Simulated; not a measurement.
**What other settings do to the phonons of PbSe(001) slab, 2 layers**

Which inputs matter for the phonons of PbSe(001) slab, 2 layers, and which break the run?

Calculated with an electronic-structure code; DFT LDA, scalar-relativistic, plane waves, PAW; PAW set soft_1.

## Step 1: Set-up

The cell holds 4 atoms: 2 Pb and 2 Se. Cell: a = 4.279 Å, b = 4.279 Å, c = 29.920 Å, α = 90.0°, β = 90.0°, γ = 90.0°. Vacuum lies along c.

Structure file:

```cif
data_structure
_symmetry_space_group_name_H-M 'P 1'
_symmetry_Int_Tables_number 1
_cell_length_a 4.2793
_cell_length_b 4.2793
_cell_length_c 29.9200
_cell_angle_alpha 90.000
_cell_angle_beta 90.000
_cell_angle_gamma 90.000
_cell_volume 547.91
loop_
_atom_site_label
_atom_site_type_symbol
_atom_site_fract_x
_atom_site_fract_y
_atom_site_fract_z
_atom_site_occupancy
Pb1 Pb 0.00000 0.00000 0.22263 1
Pb2 Pb 0.50000 0.50000 0.31413 1
Se3 Se 0.50000 0.50000 0.22147 1
Se4 Se 0.00000 0.00000 0.31530 1
```

## Step 2: Linear response at the zone centre

The cell comes from relaxations at this level that are not shown. The zone centre comes first: it holds the modes that light can see, as far as symmetry allows. The response to a homogeneous field gives the Born charges and the dielectric tensor.

File input.yaml:

```yaml
crystal:
  lattice:
    - [3.0259358111, 3.0259358111, 0.0]
    - [-3.0259358111, 3.0259358111, 0.0]
    - [0.0, 0.0, 29.92001632]
  atoms:
    - { symbol: Pb, position: [0.0, 0.0, 0.2226346373] }
    - { symbol: Pb, position: [0.5, 0.5, 0.3141297758] }
    - { symbol: Se, position: [0.5, 0.5, 0.2214693541] }
    - { symbol: Se, position: [0.0, 0.0, 0.315295059] }
  periodic: [true, true, false]
kpoints:
  mp_grid: { grid: [8, 8, 1] }
hamiltonian:
  xc: lda
  pseudopotentials: { kind: paw, paw: { folder: soft_1 }, xc_functional: pbe }
scf:
  occupations: { method: fixed }
output:
  eigenvalues: true
phonons:
  method: dfpt
  dielectric: true
```

Run with:

```sh
> dft run input.yaml --threads 8 --pin off --max-ram 16384MiB --backend cpu --events-out ev --progress --plain --runs-dir out
```

Numbers of over 12 decimals in the logs are rounded to 6 here.

Output:

```text
Warning: phonons.dielectric: true without phonons.rigid_motions: the static dielectric tensor ε⁰ will be withheld (ε∞, Z* and the rows of modes are given); for a crystal or a slab, whose only rigid motions are the translations, set phonons.rigid_motions: translations
Warning: crystal.symmetry: narrowed to the stabiliser of the run's FFT grids — unitary ops 16 → 8. A phonons.method: dfpt run fills in the rows of the dynamical matrix that it does not solve by its symmetry operations, which is exact only for operations that map its FFT grids onto themselves: filled in by any other, the frequencies could depend on the order in which like atoms are typed, or, by more than the grids' own error, on where the crystal sits among the grids' points. Excluded: 8 operations. The run can therefore solve more perturbations, solve them on more k-points, or both, and cost more. [rest of the remark cut]
Engine: dft, aarch64-unknown-linux-gnu
Pseudopotentials: kind: paw
Pseudopotential: Pb, paw, valence charge 14, recommended cutoff 420 eV (normal), soft_1/Pb.paw
Pseudopotential: Se, paw, valence charge 16, recommended cutoff 420 eV (normal), soft_1/Se.paw
Functional definition: SPW92
  exchange = slater_x
  correlation = pw_c
Crystal: 4 atoms, lattice volume = 547.913 Å³
Basis set: ecut = 420 eV, 10675 PW (Γ), exchange–correlation on 60×60×400 points (8 copies of the dense FFT grid, shifted against one another)
Bands: 36, of which v1, the nominal top of the filled ones, is band 30 counted from 1 (29 counted from 0)
Symmetry: 16 space group operations
k-points: 21 of 64 (irreducible under 2 space group operations, time reversal used)
Non-local potential: Pb, projectors of the file, l = 0: 2, l = 1: 2, l = 2: 2, l = 3: 1
Non-local potential: Se, projectors of the file, l = 0: 2, l = 1: 2, l = 2: 3, l = 3: 1
PAW form: soft (Blöchl's): semilocal exchange-correlation on the pseudo side does not see the compensation charge
PAW frozen core: Pb, regenerated for the run's functional, and the local potential with it (the file was generated under x = pbe(κ = 0.804, μ = 0.219515), c = pbe(β = 0.066725))
PAW frozen core: Se, regenerated for the run's functional, and the local potential with it (the file was generated under x = pbe(κ = 0.804, μ = 0.219515), c = pbe(β = 0.066725))
PAW one-centre angular grid: Pb, 590 points (default); XC on 64 Gauss nodes
PAW one-centre angular grid: Se, 590 points (default); XC on 64 Gauss nodes
Initial density: superposition of atomic densities (neutral atoms: chi_scale 0, normalization atom)
Initial wavefunctions: pseudopotential atomic-orbital guess
Functional: x = slater, c = lda
SCF iter   1: F=—  HF=-33977.070855 eV  |F-HF|=—  |Δ(HF+E_count)|=         —  Δρ=1.35e-2  dr2=2.46e0  ethr=3.10e-3  ⟨swp⟩=6.8  Hψ=3251  notcnv=0  defer=82
preconditioner: auto → Resta (q_TF=auto, 1.887 Å⁻¹)  ε∞=1.5  [insulator: Δε(μ)=1.792 eV  Ē_g=14.222 eV  n_scr=60 (ndim 8)  ℏωp=10.0 eV  f_vac=0.752  ε∞_Penn≈1.5  vacuum switching on, ρ_ref=1.5e-2 e/Å³]
SCF iter   2: F=—  HF=-33976.331967 eV  |F-HF|=—  |Δ(HF+E_count)|=   7.39e-1  Δρ=4.64e-3  dr2=1.13e-1  ethr=3.10e-3  ⟨swp⟩=3.9  Hψ=1363  notcnv=0  defer=79
SCF iter   3: F=—  HF=-33976.298347 eV  |F-HF|=—  |Δ(HF+E_count)|=   3.36e-2  Δρ=2.10e-3  dr2=2.66e-2  ethr=1.89e-4  ⟨swp⟩=4.0  Hψ=1822  notcnv=0  defer=83
SCF iter   4: F=—  HF=-33976.293723 eV  |F-HF|=—  |Δ(HF+E_count)|=   4.62e-3  Δρ=7.77e-4  dr2=4.09e-3  ethr=4.44e-5  ⟨swp⟩=4.4  Hψ=1371  notcnv=0  defer=84
SCF iter   5: F=—  HF=-33976.292826 eV  |F-HF|=—  |Δ(HF+E_count)|=   8.97e-4  Δρ=2.15e-4  dr2=2.32e-4  ethr=6.82e-6  ⟨swp⟩=4.0  Hψ=1843  notcnv=0  defer=84
SCF iter   6: F=—  HF=-33976.292816 eV  |F-HF|=—  |Δ(HF+E_count)|=   1.04e-5  Δρ=5.42e-5  dr2=4.69e-5  ethr=3.86e-7  ⟨swp⟩=2.8  Hψ=1227  notcnv=0  defer=84
SCF iter   7: F=—  HF=-33976.292817 eV  |F-HF|=—  |Δ(HF+E_count)|=   1.39e-6  Δρ=1.18e-5  dr2=7.50e-7  ethr=7.82e-8  ⟨swp⟩=3.8  Hψ=1367  notcnv=0  defer=78
SCF iter   8: F=—  HF=-33976.292718 eV  |F-HF|=—  |Δ(HF+E_count)|=   9.93e-5  Δρ=6.44e-6  dr2=2.20e-7  ethr=1.25e-9  ⟨swp⟩=3.7  Hψ=1846  notcnv=0  defer=80
SCF iter   9: F=—  HF=-33976.292718 eV  |F-HF|=—  |Δ(HF+E_count)|=   7.15e-8  Δρ=1.71e-6  dr2=1.68e-8  ethr=3.67e-10  ⟨swp⟩=2.3  Hψ=1389  notcnv=0  defer=80
SCF iter  10: F=—  HF=-33976.292718 eV  |F-HF|=—  |Δ(HF+E_count)|=   2.81e-9  Δρ=2.90e-7  dr2=5.83e-10  ethr=2.79e-11  ⟨swp⟩=3.1  Hψ=1490  notcnv=0  defer=80
SCF iter  11: F=-33976.292718 eV  HF=-33976.292718 eV  |F-HF|=7.28e-11  |Δ(HF+E_count)|=  7.28e-11  Δρ=3.58e-8  dr2=8.28e-12  ethr=1.00e-12  ⟨swp⟩=29.0  Hψ=7556  notcnv=0
SCF 1 converged in 11 iterations: F = -33976.292718 eV  dr2 = 8.28e-12
  greatest PAW one-centre occupation: 1.000 electrons in one spin orbital (limit 2), on the Se atom at site 3 (counted from 0), in its partial waves of l = 2
DFPT response loops at Γ: preconditioner auto → none (the input reference at scf.mixing.eps_inf says where Resta's filter doesn't serve); β = 0.50; Broyden in place of MSR1
── the response to a field inside a basis, on 10×10×1 k-points: an SCF that follows is theirs, and a resumed run solves both again ──
Bands: 31, of which v1, the nominal top of the filled ones, is band 30 counted from 1 (29 counted from 0)
k-points: 15 of 100 (irreducible under 8 space group operations)
Initial density: handed on by an earlier stage of this run
Initial wavefunctions: pseudopotential atomic-orbital guess (no wavefunctions were taken with the density)
Eigensolver: Dense (15 Hₖ)
SCF iter   1: F=—  HF=-33976.267507 eV  |F-HF|=—  |Δ(HF+E_count)|=         —  Δρ=6.26e-5  dr2=8.23e-6  ethr=1.00e-1
preconditioner: auto → Resta (q_TF=auto, 1.887 Å⁻¹)  ε∞=1.6  [insulator: Δε(μ)=1.465 eV  Ē_g=12.814 eV  n_scr=60 (ndim 8)  ℏωp=10.0 eV  f_vac=0.766  ε∞_Penn≈1.6  vacuum switching on, ρ_ref=1.2e-2 e/Å³]
SCF iter   2: F=—  HF=-33976.267507 eV  |F-HF|=—  |Δ(HF+E_count)|=   2.99e-8  Δρ=3.20e-5  dr2=1.71e-6  ethr=1.37e-8
SCF iter   3: F=—  HF=-33976.267507 eV  |F-HF|=—  |Δ(HF+E_count)|=   5.07e-7  Δρ=5.10e-6  dr2=1.94e-7  ethr=2.85e-9
SCF iter   4: F=-33976.267507 eV  HF=-33976.267507 eV  |F-HF|=1.96e-8  |Δ(HF+E_count)|=   1.37e-8  Δρ=1.52e-6  dr2=2.65e-8  ethr=3.24e-10
SCF 1 converged in 4 iterations: F = -33976.267507 eV  dr2 = 2.65e-8
DFPT response loops at Γ: mixed as the last ones told, above
SCF converged after 11 iterations
Free energy (F): -33976.292718 eV
Harris-Foulkes:  -33976.292718 eV  (|F-HF|=7.28e-11)
Internal energy: -33976.292718 eV  (E = F + TS)
E sigma→0 (E₀):  -33976.292718 eV
Fermi energy:    -4.649143 eV
--- Per-component energies (eV) ---
  E_band       = -1649.311487
  E_kinetic    = 809.251089
  E_local      = -110418.649813  (includes V_loc(G=0)·N_el)
  E_nonlocal   = -81.717324
  E_hartree    = 54714.845360
  E_xc         = -579.417894
  E_vxc        = -460.057561  (∫ρ·V_xc dr)
  E_paw        = -24267.642223  (= ΣΔE_a)
  E_vpaw       = -927.828174  (= ΣTr[D̂ρ^β])
  E_aug_tail   = -0.000763  (compensation charges beyond the density's cutoff)
  E_ewald      = 45842.759379
  E_core_change = 4.279472  (= ΣΔE_core)
  E_smearing   = -0.000000  (= −TS)
  E_closure    = 0.000000  (closes the sum)
  Σ components = -33976.292718   (vs F -33976.292718, Δ=0.00e0)
--- Band table (eV; the first three rows and the last of 21) ---
  k-point 0: bands = [... 26 lower, -7.4202, -6.3236, -6.3236, -5.2548, -2.8462, -0.5243 (-0.5267°), -0.3449 (-0.3449°), 0.1230 (-0.0019°), ... 2 higher]
  k-point 1: bands = [... 26 lower, -7.2008, -6.2104, -6.0341, -5.2877, -2.8602, -0.6639 (-0.6638°), -0.4205 (-0.4225°), -0.2719 (-0.2719°), ... 2 higher]
  k-point 2: bands = [... 26 lower, -6.6874, -5.9167, -5.4367, -5.3708, -2.8124, -2.0585, -1.3350 (-1.3350°), -0.9412 (-0.9412°), ... 2 higher]
  k-point 20: bands = [... 26 lower, -7.8767, -7.8767, -6.2927, -6.2927, -1.0476, -1.0476, 0.2927, 0.2927, ... 2 higher]
  ° read free of the cell's end (the report's vacuum.weakly_bound_levels)
--- Phonons (Γ-DFPT): 8 representative perturbations + reference, on 21 of 64 k-points (Σ response iterations 33) ---
  ASR residual: 1.251e-4 → 0.000e0 eV/Å²; symmetrization residual: 1.267e-4 eV/Å²
  The last average, over the group as it would stand without the narrowing to the FFT grids, took up to 1.303e-5 eV/Å² of the zone centre's force constants
  ASR residual per site (eV/Å²): 2.08e-5 2.37e-5 1.25e-4 5.43e-5
  Γ frequencies (cm⁻¹): 0.00 0.00 0.00 37.14 37.14 48.65 53.67 53.67 100.36 100.36 143.20 172.53
  ε∞ (high-frequency dielectric tensor):
        5.569557    -0.000000     0.000000
       -0.000000     5.569557     0.000000
        0.000000     0.000000     1.183255
  α∞ (the layer's polarisability for a field applied outside it; Å, Gaussian; ε∞ is over the cell's 29.920 Å):
       10.879928    -0.000000     0.000000
       -0.000000    10.879928     0.000000
        0.000000     0.000000     0.436323
  ε⁰ (static dielectric tensor): not given — the deck does not say what the cell's rigid motions are, and on a molecule in a box or a wire the rigid rotations would enter the sum over the modes at Γ. For a crystal or a slab, whose only rigid motions are the translations, set phonons.rigid_motions: translations.
  Born effective charges Z* (e; rows j = field, columns β = displacement):
    site 0:
         5.18712    0.00000    0.00000
        -0.00000    5.18712   -0.00000
        -0.00000   -0.00000    0.24266
    site 1:
         5.18712   -0.00000   -0.00000
        -0.00000    5.18712   -0.00000
         0.00000   -0.00000    0.24266
    site 2:
        -5.18712   -0.00000    0.00000
         0.00000   -5.18712   -0.00000
        -0.00000    0.00000   -0.24266
    site 3:
        -5.18712   -0.00000   -0.00000
         0.00000   -5.18712    0.00000
         0.00000    0.00000   -0.24266
  Z* charge neutrality: 6.144e-2 e pre-enforcement
  solved inside a basis spanned on kpoints, on 10×10×1 k-points, its susceptibility summed on 12×12×1: ε∞ is read to err by 3.5e-2, Z* by 5.4e-2 e (field_mesh: kpoints solves on kpoints); Z* is corrected for what the basis lacks
  optical modes at Γ without the LO–TO term, one row a degenerate level:
      ω (cm⁻¹)  modes    IR ((D/Å)²/amu)
         37.14      2             0.0000
         48.65      1             0.0000
         53.67      2            43.4252
        100.36      2             0.0000
        143.20      1             0.0000
        172.53      1             0.0475
```

It took 1.9 min on 8 threads of Arm Neoverse V1, shared host; peak memory 2.5 GiB.

Reading the cycles: dr2 is the Hartree energy of the density residual (eV), the measure of convergence; HF is the Harris–Foulkes estimate of the energy, which meets the free energy F at convergence.

This step gave:

```yaml
gap_on_the_k_mesh: 1.403 eV
sum_rule_residual_before_enforcement: 1.25e-4 eV/Å²
miss_of_the_charge_sum_rule: 0.06144 e
estimated_error_of_the_dielectric_tensor: 0.03451
estimated_error_of_the_born_charges: 0.05372 e
point_group: 4/mmm
area_per_atom: 4.578 Å²
highest_optical_mode_at_the_zone_centre_no_lo_to_term: 172.5 cm⁻¹
lowest_optical_zone_centre_mode: 37.14 cm⁻¹
largest_born_charge_third_of_the_trace: 3.539 e
```

Without the LO-TO term. Patterns of degenerate modes are one choice out of their space. Modes at Γ, with each element's share of the kinetic energy:

| mode | frequency (cm⁻¹) | symmetry | Pb % | Se % |
| --- | --- | --- | --- | --- |
| 1 | 0.0 | acoustic | 72 | 28 |
| 2 | 0.0 | acoustic | 72 | 28 |
| 3 | 0.0 | acoustic | 72 | 28 |
| 4 | 37.1 | Eg | 94 | 6 |
| 5 | 37.1 | Eg | 94 | 6 |
| 6 | 48.6 | A1g | 71 | 29 |
| 7 | 53.7 | Eu | 28 | 72 |
| 8 | 53.7 | Eu | 28 | 72 |
| 9 | 100.4 | Eg | 6 | 94 |
| 10 | 100.4 | Eg | 6 | 94 |
| 11 | 143.2 | A1g | 29 | 71 |
| 12 | 172.5 | A2u | 28 | 72 |

Displacements in mode 5 (37.1 cm⁻¹), the largest set to 1:
```
Pb1  0.00 -1.00  0.00
Pb2  0.00  1.00  0.00
Se3  0.00 -0.42  0.00
Se4  0.00  0.42  0.00
```

Displacements in mode 8 (53.7 cm⁻¹), the largest set to 1:
```
Pb1  0.00 -0.38  0.00
Pb2  0.00 -0.38  0.00
Se3  0.00  1.00  0.00
Se4  0.00  1.00  0.00
```

Before it was imposed, the acoustic sum rule was missed by 1.3e-4 eV/Å² and the charge sum rule by 0.061 e. The charge miss is large and points to the mesh or the basis. The lowest optical mode is real, 37.1 cm⁻¹.

## Step 3: The dispersion

Stability and thermal properties need the whole zone. Linear response on a 4×4×1 q mesh gives force constants as far as a supercell of that size would.

Edit input.yaml of step 2 so:

```diff
@@ -22,2 +22,7 @@
   method: dfpt
-  dielectric: true
+  dielectric: false
+  qmesh: [4, 4, 1]
+  temperatures: { t_max: 1000, t_step: 50 }
+  qpath:
+    path: [[0.0, 0.0, 0.0], [0.0, 0.5, 0.0], [0.5, 0.5, 0.0], [0.0, 0.0, 0.0]]
+    npoints: 10
```

Output:

```text
[...]
Crystal: 4 atoms, lattice volume = 547.913 Å³
Basis set: ecut = 420 eV, 10675 PW (Γ), exchange–correlation on 60×60×400 points (8 copies of the dense FFT grid, shifted against one another)
Bands: 36, of which v1, the nominal top of the filled ones, is band 30 counted from 1 (29 counted from 0)
Symmetry: 16 space group operations
k-points: 15 of 64 (irreducible under 8 space group operations)
[...]
SCF iter   1: F=—  HF=-33977.070460 eV  |F-HF|=—  |Δ(HF+E_count)|=         —  Δρ=1.35e-2  dr2=2.46e0  ethr=3.10e-3  ⟨swp⟩=6.8  Hψ=2344  notcnv=0  defer=58
[...]
SCF iter  12: F=-33976.292718 eV  HF=-33976.292718 eV  |F-HF|=4.37e-11  |Δ(HF+E_count)|=  1.46e-11  Δρ=7.85e-9  dr2=2.10e-13  ethr=1.00e-12  ⟨swp⟩=26.6  Hψ=4773  notcnv=0
SCF 1 converged in 12 iterations: F = -33976.292718 eV  dr2 = 2.10e-13
[...]
NSCF: frozen V_eff on 15 k-points
[...]
DFPT response loops at q = (0, 0, 0) (fractional): preconditioner auto → none (the input reference at scf.mixing.eps_inf says where Resta's filter doesn't serve); β = 0.50; Broyden in place of MSR1
[...]
SCF converged after 12 iterations
Free energy (F): -33976.292718 eV
[...]
Internal energy: -33976.292718 eV  (E = F + TS)
E sigma→0 (E₀):  -33976.292718 eV
Fermi energy:    -4.649145 eV
[...]
--- Band table (eV; the first three rows and the last of 15) ---
  k-point 0: bands = [... 26 lower, -7.4202, -6.3236, -6.3236, -5.2548, -2.8462, -0.5243 (-0.5267°), -0.3449 (-0.3449°), 0.1229 (-0.0019°), ... 2 higher]
  k-point 1: bands = [... 26 lower, -7.2008, -6.2104, -6.0341, -5.2877, -2.8602, -0.6639 (-0.6638°), -0.4205 (-0.4225°), -0.2719 (-0.2719°), ... 2 higher]
  k-point 2: bands = [... 26 lower, -6.6874, -5.9167, -5.4367, -5.3708, -2.8124, -2.0585, -1.3350 (-1.3350°), -0.9412 (-0.9412°), ... 2 higher]
  k-point 14: bands = [... 26 lower, -7.8767, -7.8767, -6.2927, -6.2927, -1.0477, -1.0477, 0.2927, 0.2927, ... 2 higher]
  ° read free of the cell's end (the report's vacuum.weakly_bound_levels)
--- Phonons (Γ-DFPT): 8 representative perturbations + reference (Σ response iterations 32) ---
  ASR residual: 1.094e-4 → 0.000e0 eV/Å²; symmetrization residual: 4.751e-5 eV/Å²
[...]
ASR residual per site (eV/Å²): 1.46e-5 2.03e-5 1.09e-4 4.07e-5
[...]
--- Phonons (arbitrary-q DFPT): 6 irreducible q on the 4×4×1 mesh ---
  q = [0.0000, 0.0000, 0.0000] (star 1, of the zone-centre solve; hermiticity 1.58e-5, symmetrization 1.05e-11, taken by the last average 2.33e-6): 0.00 0.00 0.00 37.14 37.14 48.65 53.67 53.67 100.36 100.36 143.20 172.53
  q = [0.0000, 0.2500, 0.0000] (star 4, 8 solved perturbations in 416 linear systems a pass and spin channel, the states on 64 of 64 k-point pairs; hermiticity 1.92e-5, symmetrization 3.85e-10, taken by the last average 8.72e-6): 18.33 37.86 45.02 47.54 58.44 68.07 109.25 113.89 114.26 144.28 150.64 167.25
[...]
q = [0.2500, 0.2500, 0.0000] (star 4, 12 solved perturbations on 36 of 64 k-point pairs; hermiticity 1.94e-5, symmetrization 6.93e-10, taken by the last average 9.54e-6): 23.94 29.20 42.23 47.84 69.75 76.83 78.63 103.35 128.34 132.89 150.61 160.94
[...]
sum rule: each row above includes the acoustic sum rule's correction from the zone centre's row sums; it moved no ω² by more than (0.61 cm⁻¹)²
  mesh force constants: q→R imaginary residual 1.47e-18; ASR residual 1.094e-4 → 0.000e0 eV/Å²; symmetrization residual 8.882e-16 eV/Å²
  interpolated dispersion: 31 rows × 12 modes
  density of states and harmonic sums: on the 16×16×1 q-mesh, interpolated from the force constants of a 4×4×1 supercell (no non-analytic term)
  largest difference from the sums on the solved wave vectors: F 6.21e-2 eV, S 7.72e-5 and C_V 1.51e-5 eV/K
  zero-point energy: 0.065505 eV/cell   skipped modes (ω ≤ 0): 3   left out of the sums: 9.77e-4 of the cell's modes: C_V's classical limit lies that fraction below 3 k_B per atom; for a crystal, a wire or a layer, F and S can be off by more, and a phonons.interpolated_qmesh denser along its periods is the remedy for the sampling
```

It took 9.1 min on 8 threads; peak memory 3.5 GiB; 70 min of CPU time.

Numbers from this step:

* sum-rule residual before enforcement: 1.09e-4 eV/Å²
* lowest frequency on the path: 0 cm⁻¹
* highest frequency on the path or at a solved wavevector: 172.5 cm⁻¹
* mean frequency: 88.1 cm⁻¹
* lowest mode on the q mesh (acoustic modes at Γ apart): 18.33 cm⁻¹
* zero-point energy per atom: 16.38 meV
* heat capacity at 300 K: 24.46 J/(mol atoms K)
* vibrational entropy at 300 K: 50.93 J/(mol atoms K)

Frequencies (cm⁻¹) solved at each irreducible wavevector; negative means imaginary. Frequencies by wavevector, by row:

| q in reciprocal lattice units | star | mode 1 | mode 2 | mode 3 | mode 4 | mode 10 | mode 11 | mode 12 |
| --- | --- | --- | --- | --- | --- | --- | --- | --- |
| 0 0 0 | 1 | 0 | 0 | 0 | 37.1 | 100.4 | 143.2 | 172.5 |
| 0 0.25 0 | 4 | 18.3 | 37.9 | 45 | 47.5 | 144.3 | 150.6 | 167.2 |
| 0 -0.5 0 | 2 | 35.8 | 35.8 | 54.6 | 54.6 | 136.3 | 158.1 | 158.1 |
| 0.25 0.25 0 | 4 | 23.9 | 29.2 | 42.2 | 47.8 | 132.9 | 150.6 | 160.9 |
| 0.25 -0.5 0 | 4 | 33.2 | 33.2 | 48 | 48 | 122.8 | 155.1 | 155.1 |
| -0.5 -0.5 0 | 1 | 32.3 | 32.3 | 36.5 | 36.5 | 106.2 | 150.1 | 150.1 |

Symmetry leaves 6 wavevectors to solve. The lowest mode among them, the acoustic zeros apart, lies at q = (0, 0.25, 0) and is real, 18.3 cm⁻¹.

(Continued in part 2 of 2.)

[Logs are printed without paths, hosts, clocks, repeated set-up lines and the standing remarks that a program may print on its own settings, such as how far it seeks lower states.]

[Hosts, paths, dates, database ids (printed as entryN), source tags and the programs' standing remarks are cut or masked in the printed files.]
